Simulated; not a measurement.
# Ge chain started as a zigzag: one chain at several levels of theory, part 2 of 4

How many channels does the Ge chain started as a zigzag carry, and how sure is the answer?

DFT PBE, plane waves, PAW; relaxation of a chain's period (the session's first sound run).

So far. Step 2 (The relaxed wire, level PBE, cutoff 420 eV): The cell's length comes to 3.987 Å with no moment.

**3. Bands of the perfect wire, level PBE, k-mesh 1×1×21**

This step: DFT PBE, plane waves, PAW; channels and complex bands of a perfect chain.

At the relaxed period the Bloch states of the perfect chain are found at each energy: those that move forward count the open channels, and those that decay describe how a disturbance dies away inside the wire itself. An energy step of 0.035 eV is under the 0.039 eV that the program asks for its thermal average at 300 K.

input.yaml reads:

```yaml
crystal:
  lattice:
    - [9.0, 0.0, 0.0]
    - [0.0, 7.5, 0.0]
    - [0.0, 0.0, 3.9873338336]
  atoms:
    - { symbol: Ge, position: [0.42951899, 0.5, 0.0] }
    - { symbol: Ge, position: [0.57048101, 0.5, 0.5] }
kpoints:
  mp_grid: { grid: [1, 1, 21] }
  band_path: { path: ["Γ", Z], npoints: 60 }
scf:
  occupations: { method: fermi_dirac, width: 0.05 }
hamiltonian:
  xc: pbe
output:
  transmission:
    e_range: [-2, 2]
    de: 0.035
    kmesh: [1, 1]
    reduced_basis: true
    leads: [[0, 0]]
  dos: { projected: true, e_range: [-6, 4] }
  write_potential: true
  write_density: true
  volumetric_format: npy
  elf: true
```

On the command line:

```console
dft run input.yaml --threads 4 --pin off --max-ram 8192MiB --backend cpu --events-out ev --progress --plain --runs-dir out
```

Numbers of over 12 decimals in the logs are rounded to 6 here.

Output:

```text
[...]
Crystal: 2 atoms, lattice volume = 269.145 Å³
Basis set: ecut = 420 eV, 5275 PW (Γ)
Bands: 18, of which v1, the nominal top of the filled ones, is band 14 counted from 1 (13 counted from 0)
Symmetry: 8 space group operations
[...]
k-points: 11 of 21
[...]
SCF iter   1: F=—  HF=-8587.629062 eV  |F-HF|=—  |Δ(HF+E_count)|=         —  Δρ=8.31e-4  dr2=3.06e-3  ethr=1.77e-3  ⟨swp⟩=5.7  Hψ=977  notcnv=0
[...]
SCF iter   6: F=-8587.632138 eV  HF=-8587.632138 eV  |F-HF|=4.64e-8  |Δ(HF+E_count)|=   9.60e-8  Δρ=3.02e-6  dr2=3.49e-8  ethr=3.57e-10  ⟨swp⟩=2.3  Hψ=744  notcnv=0
SCF 1 converged in 6 iterations: F = -8587.632138 eV  dr2 = 3.49e-8
[...]
NSCF: frozen V_eff on 61 k-points
transmission: 5 of 30 steps passed
transmission: 10 of 30 steps passed
[...]
transmission: 30 of 30 steps passed
WARN: The output density's exchange-correlation potential varies sharply where the density is thin. Do not read a vacuum level from v_tot or v_xc, or from such a field of the output density. On a cell that repeats whose density bears no net charge and no dipole along the vacuum's axis use v_es (v_loc + v_h of the components); under efield.dipole_correction with no amplitude use v_es + v_field, which holds any externa [...]
SCF converged after 6 iterations
Free energy (F): -8587.632138 eV
[...]
Internal energy: -8587.618685 eV  (E = F + TS)
E sigma→0 (E₀):  -8587.625411 eV
Entropy (-TS):   -0.013453 eV (-6.726 meV/atom)
Fermi energy:    -2.406724 eV
[...]
--- Band table (eV; the first three rows and the last of 11) ---
  k-point 0: bands = [... 10 lower, -12.5729, -6.6421, -3.6930, -3.5711, -1.1810, -0.3916, 0.8673, 1.3938]
  k-point 1: bands = [... 10 lower, -12.5522, -6.6766, -3.6950, -3.6726, -1.1861, -0.1787, 0.8561, 1.3992]
  k-point 2: bands = [... 10 lower, -12.4900, -6.7898, -3.9669, -3.6113, -1.2060, 0.3685, 0.8181, 1.4101]
  k-point 10: bands = [... 10 lower, -10.5269, -10.1099, -3.4231, -3.0931, -1.7486, -1.3759, 2.3370, 2.7340]
--- Transmission ---
  basis      : 595 plane waves across, 5 finite elements along
  points     : 1, standing for a mesh of 1 x 1
  filling    : by the input's occupations and mesh, since the crystals that have channels conduct as metals do. If one of these is a semiconductor, that mesh has misplaced its level
  energies   : 115 from -2.000000 to 1.990000 eV about the Fermi level, 0.035000 eV apart; the leads are filled to 0.000000 eV, and channels, transmission and decay are at -0.005000 eV
  crystal 0  : Ge2, at the sites [0, 0], period 3.9873 Å: whole cells are its period
    offset         : up to 0.0000 Å between an atom of the period and one for which it stands
    filled         : 0.8 meV over the level at which it is neutral
    channels       : 2.000000e0 a spin
    conductance    : 2.2957e14 S/m² at 300 K; may be off by some 0.0 % by where its bands' edges are placed, 0.0 % from the distance to neutral
```

Elapsed: 20 s, on 4 threads of Arm Neoverse V2, shared host; peak memory 0.61 GiB.

The column dr2 measures how far the density is from self-consistency, as an energy; F and HF (Harris–Foulkes) agree once it is small.

Numbers from this step:

```yaml
energy_at_zero_smearing: -8587.6254 eV
channels_at_the_energy_nearest_the_fermi_level_one_spin: 2
conductance_of_the_lead_as_this_run_defines_it: 2.000 G₀
band_gap: 0 eV
```

Table of open channels of the lead, one spin by energy, zero at the Fermi level:

energy (eV), open channels of the lead, one spin and a bar from the least value:
```
   -2.000       2.00 ###############
   -1.895       2.00 ###############
   -1.790       2.00 ###############
   -1.685       2.00 ###############
   -1.615       2.00 ###############
   -1.510       2.00 ###############
   -1.405       2.00 ###############
   -1.300       2.00 ###############
   -1.195       3.00 ##############################
   -1.090       2.00 ###############
   -0.985       2.00 ###############
   -0.915       2.00 ###############
   -0.810       2.00 ###############
   -0.705       2.00 ###############
   -0.600       2.00 ###############
   -0.495       2.00 ###############
   -0.390       2.00 ###############
   -0.285       2.00 ###############
   -0.215       2.00 ###############
   -0.110       2.00 ###############
   -0.005       2.00 ###############
    0.100       2.00 ###############
    0.205       2.00 ###############
    0.310       2.00 ###############
    0.415       2.00 ###############
    0.485       2.00 ###############
    0.590       2.00 ###############
    0.695       2.00 ###############
    0.800       2.00 ###############
    0.905       2.00 ###############
    1.010       2.00 ###############
    1.115       2.00 ###############
    1.185       2.00 ###############
    1.290       1.00 
    1.395       1.00 
    1.500       1.00 
    1.605       1.00 
    1.710       1.00 
    1.815       1.00 
    1.885       1.00
```

The slowest values at each energy, most degenerate partners merged, listed up to 1.5 1/Å. Im kz of the slowest decaying states against energy, zero at the Fermi level:

| energy (eV) | decay 1 (Å⁻¹) | decay 2 (Å⁻¹) | decay 3 (Å⁻¹) | decay 4 (Å⁻¹) |
| --- | --- | --- | --- | --- |
| -2.000 | 0.440 | 1.03 | 1.27 | 1.32 |
| -1.790 | 0.371 | 1.01 | 1.25 | 1.30 |
| -1.615 | 0.300 | 0.985 | 1.23 | 1.28 |
| -1.405 | 0.181 | 0.956 | 1.21 | 1.26 |
| -1.195 | 0.927 | 1.18 | 1.23 | 1.32 |
| -0.985 | 0.0813 | 0.896 | 1.16 | 1.21 |
| -0.810 | 0.108 | 0.869 | 1.14 | 1.19 |
| -0.600 | 0.128 | 0.836 | 1.12 | 1.17 |
| -0.390 | 0.140 | 0.801 | 1.09 | 1.14 |
| -0.215 | 0.147 | 0.770 | 1.07 | 1.12 |
| -0.005 | 0.152 | 0.730 | 1.04 | 1.09 |
| 0.205 | 0.154 | 0.687 | 1.02 | 1.07 |
| 0.415 | 0.153 | 0.640 | 0.989 | 1.04 |
| 0.590 | 0.151 | 0.596 | 0.965 | 1.02 |
| 0.800 | 0.145 | 0.534 | 0.936 | 0.988 |
| 1.010 | 0.138 | 0.453 | 0.905 | 0.958 |
| 1.185 | 0.129 | 0.338 | 0.879 | 0.932 |
| 1.395 | 0.115 | 0.271 | 0.847 | 0.900 |
| 1.605 | 0.0964 | 0.303 | 0.813 | 0.866 |
| 1.815 | 0.0692 | 0.316 | 0.777 | 0.830 |

The electronic bands at the labelled points (eV, zero at the Fermi level):

| point | band 11 | band 12 | band 13 | band 14 | band 15 | band 16 | band 17 | band 18 |
| --- | --- | --- | --- | --- | --- | --- | --- | --- |
| Γ | -10.17 | -4.24 | -1.29 | -1.16 | 1.23 | 2.02 | 3.27 | 3.80 |
| halfway | -9.60 | -5.45 | -2.00 | -0.73 | 0.84 | 2.74 | 3.78 | 4.91 |
| Z | -7.92 | -7.92 | -0.85 | -0.85 | 0.84 | 0.84 | 4.94 | 4.94 |

The electronic bands as a text plot (rows in eV, shown from -8.0 to 3.8 only):

```
    3.6 |**            ****   **********
    3.1 |***************************
    2.6 |      *****                ********
    2.1 |******                             *******
    1.6 |                                          *******
    1.1 |****************************                     *******
    0.6 |                            *********            *******
    0.1 |                                     ************
   -0.4 |                              ***********    ********
   -0.9 |               ***************                      ****
   -1.4 |***************                           **********
   -1.9 |            ******************************
   -2.3 |
   -2.8 |
   -3.3 |
   -3.8 |
   -4.3 |***************
   -4.8 |               ********
   -5.3 |                       ******
   -5.8 |                             *****
   -6.3 |                                  ******
   -6.8 |                                        *****
   -7.3 |                                             ******
   -7.8 |                                                   *****
         Γ                                                      Z
```

Valence density in the ca plane at fractional y = 0.500, with atoms of Ge within 0.2 Å of it. It is the smooth field of the valence electrons, not physical close to the nuclei.

Ten steps, logarithmic in the rise over the least value, from '_' (0 e/Å³) to '@' (42 e/Å³), each cell a mean:
```
____________________________
____________________________
____________________________
____________________________
____________________________
____________________________
____________________________
__________........__________
________..::====--::..______
______..::==%%@@##--....____
........::++%%@@##--........
--::......::==++==::....::::
%%**--................::==**
@@%%==....________....::++%%
##++::..____________....--**
::::..________________....::
____________________________
____________________________
____________________________
____________________________
____________________________
____________________________
____________________________
____________________________
```
Columns run along c (4.0 Å), rows up along a (9.0 Å). Atoms in or near the plane, at fractional coordinates: Ge at (0.00, 0.43), Ge at (0.50, 0.57).

Electrostatic potential energy in the ca plane at fractional y = 0.500, with atoms of Ge within 0.2 Å of it. With pseudopotentials it is smooth inside the atoms' cores, unlike the true potential.

Ten even steps from '_' (-41 eV) to '@' (2 eV), each cell a mean:
```
@@@@@@@@@@@@@@@@@@@@@@@@@@@@
@@@@@@@@@@@@@@@@@@@@@@@@@@@@
@@@@@@@@@@@@@@@@@@@@@@@@@@@@
@@@@@@@@@@@@@@@@@@@@@@@@@@@@
@@@@@@@@@@@@@@@@@@@@@@@@@@@@
@@@@@@@@@@@@@@@@@@@@@@@@@@@@
@@@@@@@@@@@@@@%%@@@@@@@@@@@@
@@@@@@@@%%##******%%@@@@@@@@
@@@@@@%%**--::..::==##@@@@@@
@@@@@@##==..______::++%%@@@@
####%%##==..______::++##%%##
::--++##**--....::==**##++--
____::**####**++**####++..__
____::++%%%%%%%%%%%%##==..__
__..--**%%@@@@@@@@@@%%++::__
--==**%%@@@@@@@@@@@@@@%%**==
%%%%%%@@@@@@@@@@@@@@@@@@%%%%
@@@@@@@@@@@@@@@@@@@@@@@@@@@@
@@@@@@@@@@@@@@@@@@@@@@@@@@@@
@@@@@@@@@@@@@@@@@@@@@@@@@@@@
@@@@@@@@@@@@@@@@@@@@@@@@@@@@
@@@@@@@@@@@@@@@@@@@@@@@@@@@@
@@@@@@@@@@@@@@@@@@@@@@@@@@@@
@@@@@@@@@@@@@@@@@@@@@@@@@@@@
```
Columns run along c (4.0 Å; values clipped at the 3rd and 97th percentile), rows up along a (9.0 Å). Atoms in or near the plane, at fractional coordinates: Ge at (0.00, 0.43), Ge at (0.50, 0.57).

ELF in the ca plane at fractional y = 0.500, with atoms of Ge within 0.2 Å of it. It is the smooth field of the valence electrons, not physical close to the nuclei.

Ten even steps from '_' (0.00) to '@' (0.72), each cell a mean:
```
____________________________
____________________________
____________________________
________..::::::::....______
______..--++++**++==::..____
____..==**%%@@@@%%##**--..__
__..--**@@@@@@@@@@@@%%**::..
..::++%%@@%%######%%@@%%==::
::==##%%##**==--==**##%%**--
--++##%%**--____..==##%%##==
==++##%%**::______==##%%**==
--==**%%##==::::--++%%%%++--
__..==##%%**======##%%**--..
____==##%%##====++##%%**::__
..::++##%%**==--==##%%##==::
++**##%%%%++::..--**%%%%##**
%%@@@@@@##--..__..==##@@@@@@
@@@@@@##==..______::++##@@@@
####**==::________..::==**##
==--::..____________..::----
....____________________....
____________________________
____________________________
____________________________
```
Columns run along c (4.0 Å), rows up along a (9.0 Å). Atoms in or near the plane, at fractional coordinates: Ge at (0.00, 0.43), Ge at (0.50, 0.57).

By hand: the program gives 2.2957 × 10^14 S/m² over the cell's cross-section of 67.50 Å² = 6.750 × 10^-19 m², so one cell conducts 1.550 × 10^-4 S. Divided by G0 = 2e²/h = 7.748 × 10^-5 S this is 2.00 G0, a resistance of 6.45 kΩ.

At the computed energy nearest the Fermi level there are 2 channels a spin, and the thermal average gives 2.00 G₀.

**4. The relaxed wire**

This step: DFT LDA, plane waves, PAW; relaxation of a chain's period.

The relaxation is repeated under another functional. LDA has no gradient terms and tends to overbind, so it marks the short end of the likely bond lengths.

input.yaml reads:

```yaml
crystal:
  lattice:
    - [9.0, 0.0, 0.0]
    - [0.0, 7.5, 0.0]
    - [0.0, 0.0, 4.0262410234]
  atoms:
    - { symbol: Ge, position: [0.440533602, 0.5, 0.0], spin: 0.3 }
    - { symbol: Ge, position: [0.559466398, 0.5, 0.5], spin: 0.3 }
magnetization:
  spin_polarized: true
kpoints:
  mp_grid: { grid: [1, 1, 20] }
scf:
  occupations: { method: fermi_dirac, width: 0.05 }
hamiltonian:
  xc: lda
relax:
  cell: { fix: [a, b, alpha, beta, gamma] }
  max_steps: 60
```

Output:

```text
[...]
Crystal: 2 atoms, lattice volume = 271.771 Å³
Basis set: ecut = 420 eV, 5335 PW (Γ)
Bands: 19, of which v1, the nominal top of the filled ones, is band 14 counted from 1 (13 counted from 0)
Symmetry: 8 space group operations
[...]
k-points: 11 of 20
[...]
Starting moments: Σ|m| = 0.6 μB on 2 of 2 sites
[...]
0.000000       0.000000      -0.002942
  P = ⅓ Tr σ = 0.0663 GPa (0.663 kbar)
--- Relaxed structure (4 steps of the walk, 4 accepted, 1 SCFs on fresh bases) ---
[...]
cell:  # Å, volume = 263.6620 Å³
    - [9.0, 0.0, 0.0]
    - [0.0, 7.5, 0.0]
    - [0.0, 0.0, 3.906104]
  atoms:
    - { symbol: Ge, position: [0.431529, 0.5, 0.0] }
    - { symbol: Ge, position: [0.568471, 0.5, 0.500000] }
[key lines of the parts left out:]
SCF converged after 5 iterations
Magnetization: -0.0000 μB (14.0000 up, 14.0000 down)
Free energy (F): -8428.526517 eV
Fermi energy:    -2.605417 eV
```

Elapsed: 8.1 s, on 4 threads; peak memory 0.53 GiB.

The steps of the relaxation:

| step | energy less that of the first step (eV) | largest force component (eV/Å) | pressure (GPa) | volume (Å³) |
| --- | --- | --- | --- | --- |
| 1 | 0.0000 | 0.6017 | 0.12 | 271.77 |
| 2 | -0.0552 | 0.1007 | 0.07 | 264.98 |
| 3 | -0.0567 | 0.0225 | 0.06 | 263.50 |
| 4 | -0.0567 | 0.0003 | 0.07 | 263.66 |
| 5* | -0.0565 | 0.0003 | 0.07 | 263.66 |

Relaxation steps marked * repeat the geometry before them on a plane-wave basis chosen anew for their cell, so energy and pressure can jump there.

Forces are held to the 8 operations that the run works with; a distortion that breaks them can't arise in this run.

| cell as run | before | after | change |
| --- | --- | --- | --- |
| c (Å) | 4.026 | 3.906 | -3.0 % |

The atoms that moved most (Å, along periodic axes as changes of fractional coordinates times the final cell, across vacuum about the mean position):

| atom | dx | dy | dz | length |
| --- | --- | --- | --- | --- |
| Ge1 | -0.081 | 0.000 | 0.000 | 0.081 |
| Ge2 | 0.081 | 0.000 | 0.000 | 0.081 |

Final coordinates:

```
Ge
1.0
     9.00000    0.00000    0.00000
     0.00000    7.50000    0.00000
     0.00000    0.00000    3.90610
Ge
2
Direct
  0.43153 0.50000 0.00000
  0.56847 0.50000 0.50000
```

The cell's length comes to 3.906 Å, -2.0 % against the first run, with no moment.

**5. Bands of the perfect wire, level LDA, k-mesh 1×1×21**

This step: DFT LDA, plane waves, PAW; channels and complex bands of a perfect chain.

The channels are counted again under LDA, at the period that it gave.

input.yaml reads:

```yaml
crystal:
  lattice:
    - [9.0, 0.0, 0.0]
    - [0.0, 7.5, 0.0]
    - [0.0, 0.0, 3.9061035653]
  atoms:
    - { symbol: Ge, position: [0.431529113, 0.5, 0.0] }
    - { symbol: Ge, position: [0.568470887, 0.5, 0.5] }
kpoints:
  mp_grid: { grid: [1, 1, 21] }
  band_path: { path: ["Γ", Z], npoints: 60 }
scf:
  occupations: { method: fermi_dirac, width: 0.05 }
hamiltonian:
  xc: lda
output:
  transmission:
    e_range: [-2, 2]
    de: 0.035
    kmesh: [1, 1]
    reduced_basis: true
    leads: [[0, 0]]
  dos: { projected: true, e_range: [-6, 4] }
```

Output:

```text
[...]
Crystal: 2 atoms, lattice volume = 263.662 Å³
Basis set: ecut = 420 eV, 5147 PW (Γ)
Bands: 18, of which v1, the nominal top of the filled ones, is band 14 counted from 1 (13 counted from 0)
Symmetry: 8 space group operations
[...]
k-points: 11 of 21
[...]
k-point 10: bands = [... 10 lower, -10.8986, -10.4581, -3.6316, -3.2811, -1.9497, -1.5544, 2.3225, 2.7358]
--- Transmission ---
  basis      : 595 plane waves across, 5 finite elements along
  points     : 1, standing for a mesh of 1 x 1
[...]
crystal 0  : Ge2, at the sites [0, 0], period 3.9061 Å: whole cells are its period
[...]
filled         : 3.3 meV over the level at which it is neutral
    channels       : 2.000000e0 a spin
[...]
[key lines of the parts left out:]
SCF converged after 6 iterations
Free energy (F): -8428.526805 eV
Fermi energy:    -2.600955 eV
```

It took 22 s on 4 threads; peak memory 0.63 GiB; 76 s of CPU time.

At the computed energy nearest the Fermi level there are 2 channels a spin, and the thermal average gives 2.00 G₀.

**6. Relaxing the period**

This step: DFT RPBE, plane waves, PAW; relaxation of a chain's period.

The relaxation is repeated under another functional. RPBE strengthens the exchange enhancement and tends to longer, weaker bonds than PBE.

input.yaml reads:

```yaml
crystal:
  lattice:
    - [9.0, 0.0, 0.0]
    - [0.0, 7.5, 0.0]
    - [0.0, 0.0, 4.0262410234]
  atoms:
    - { symbol: Ge, position: [0.440533602, 0.5, 0.0], spin: 0.3 }
    - { symbol: Ge, position: [0.559466398, 0.5, 0.5], spin: 0.3 }
magnetization:
  spin_polarized: true
kpoints:
  mp_grid: { grid: [1, 1, 20] }
scf:
  occupations: { method: fermi_dirac, width: 0.05 }
hamiltonian:
  xc: rpbe
relax:
  cell: { fix: [a, b, alpha, beta, gamma] }
  max_steps: 60
```

Output:

```text
[...]
Crystal: 2 atoms, lattice volume = 271.771 Å³
Basis set: ecut = 420 eV, 5335 PW (Γ), exchange–correlation on 128×108×54 points (8 copies of the dense FFT grid, shifted against one another)
Bands: 19, of which v1, the nominal top of the filled ones, is band 14 counted from 1 (13 counted from 0)
Symmetry: 8 space group operations
[...]
-0.000000      -0.000000       0.027268
  P = ⅓ Tr σ = 0.0847 GPa (0.847 kbar)
--- Relaxed structure (4 steps of the walk, 4 accepted, 1 SCFs on fresh bases) ---
[...]
cell:  # Å, volume = 271.5163 Å³
    - [9.0, 0.0, 0.0]
    - [0.0, 7.5, 0.0]
    - [0.0, 0.0, 4.022463]
  atoms:
    - { symbol: Ge, position: [0.428960, 0.500000, 0.0] }
    - { symbol: Ge, position: [0.571040, 0.500000, 0.5] }
[key lines of the parts left out:]
SCF converged after 4 iterations
Magnetization: -0.0000 μB (14.0000 up, 14.0000 down)
Free energy (F): -8599.392781 eV
Fermi energy:    -2.339555 eV
```

Run time: 8.5 s. Hardware: 4 threads; peak memory 0.56 GiB.

Relaxation path:

| step | energy less that of the first step (eV) | largest force component (eV/Å) | pressure (GPa) | volume (Å³) |
| --- | --- | --- | --- | --- |
| 1 | 0.0000 | 1.1880 | 0.78 | 271.77 |
| 2 | -0.1164 | 0.3511 | 0.36 | 269.14 |
| 3 | -0.1268 | 0.0434 | 0.11 | 270.12 |
| 4 | -0.1278 | 0.0024 | 0.08 | 271.52 |
| 5* | -0.1278 | 0.0024 | 0.08 | 271.52 |

Relaxation steps marked * repeat the geometry before them on a plane-wave basis chosen anew for their cell, so energy and pressure can jump there.

The run keeps the 8 symmetry operations that it works with, so distortions that break them were not tested.

| cell as run | before | after | change |
| --- | --- | --- | --- |
| c (Å) | 4.026 | 4.022 | -0.1 % |

The atoms that moved most (Å, along periodic axes as changes of fractional coordinates times the final cell, across vacuum about the mean position):

| atom | dx | dy | dz | length |
| --- | --- | --- | --- | --- |
| Ge1 | -0.104 | 0.000 | 0.000 | 0.104 |
| Ge2 | 0.104 | 0.000 | 0.000 | 0.104 |

Final coordinates:

```xyz
2
Lattice="9.0000 0.0000 0.0000 0.0000 7.5000 0.0000 0.0000 0.0000 4.0225" Properties=species:S:1:pos:R:3
Ge    3.8606    3.7500    0.0000
Ge    5.1394    3.7500    2.0112
```

The cell's length comes to 4.022 Å, +0.9 % against the first run, with no moment.

The cell shrank by 0.1 % in its periodic edges. From the first step to the last the energy fell by 0.128 eV, across changes of basis, and the largest move was 0.10 Å (Ge1 and 1 other atom alike).

[end of part 2 of 4]

[Logs are printed without paths, hosts, clocks, repeated set-up lines and the standing remarks that a program may print on its own settings, such as how far it seeks lower states.]

[Hosts, paths, dates, database ids (printed as entryN), source tags and the programs' standing remarks are cut or masked in the printed files.]
